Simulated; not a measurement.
Records of electronic-structure calculations. Some values are withheld and marked by numbers in brackets.

## Screened interactions in TaO2 (1T sheet)

The cell holds 3 atoms: 1 Ta and 2 O. Cell: a = 3.040 Å, b = 3.040 Å, c = 28.793 Å, α = 90.0°, β = 90.0°, γ = 120.0°. Vacuum lies along c.

```xyz
3
Lattice="0.0000 2.1495 2.1495 2.1495 -2.1495 0.0000 16.6236 16.6236 -16.6236" Properties=species:S:1:pos:R:3
Ta    5.3395    5.3395   -5.3395
O     7.4212    5.2717   -5.2717
O     5.4072    5.4072   -3.2577
```

```yaml
method: DFT, PBE, plane waves, PAW (and 1 further level or step)
program: unnamed code
settings_of_one_run: cutoff 420 eV, 12×12×1 k-mesh, smearing width 0.08 eV, default PAW, coordination {"Ta": "octahedral"}, magnetic state non-magnetic by constraint
cost: 3 runs, 4.3 min in all on 4 threads of Arm Neoverse V1, shared host (the runs of this entry)
notes: This run has no spin polarisation although its electron count is odd. The program’s warnings: xc potential rough in thin density. The structure was relaxed with PBE. Limits: no spin-orbit coupling. The bands cross the Fermi level under this constraint, which need not be the crystal’s state: magnetic order, correlation or a lattice distortion may open a gap. Spin-orbit coupling, which is strong for atoms this heavy, is left out.
ta_t2g: U 4.34 eV, U′ 3.72 eV, J 0.30 eV, bare V 11.1 eV
ta_t2g_anion_p: [1]
method: constrained RPA on non-magnetic PBE, 6×6×1 mesh, static; search for lower states off
```

Fill in the bracketed values.

[1] Ta t2g + anion p (TaO2 (1T sheet)): U 6.66 eV, U′ 5.80 eV, J 0.44 eV, bare V 13.0 eV. With the window Ta t2g + anion p U becomes 6.66 eV and the bare V 12.97 eV, so U/V goes from 0.39 to 0.51.

[Paths, hosts, dates, memory and timing lines, banners, echoed tables and standing remarks are left out of the program output.]

[Logs are printed without paths, hosts, clocks, repeated set-up lines and the standing remarks that a program may print on its own settings, such as how far it seeks lower states.]

[Runs of the session that timed out or met a known fault of the program may be left out.]

[Hosts, paths, dates, database ids (printed as entryN), source tags and the programs' standing remarks are cut or masked in the printed files.]
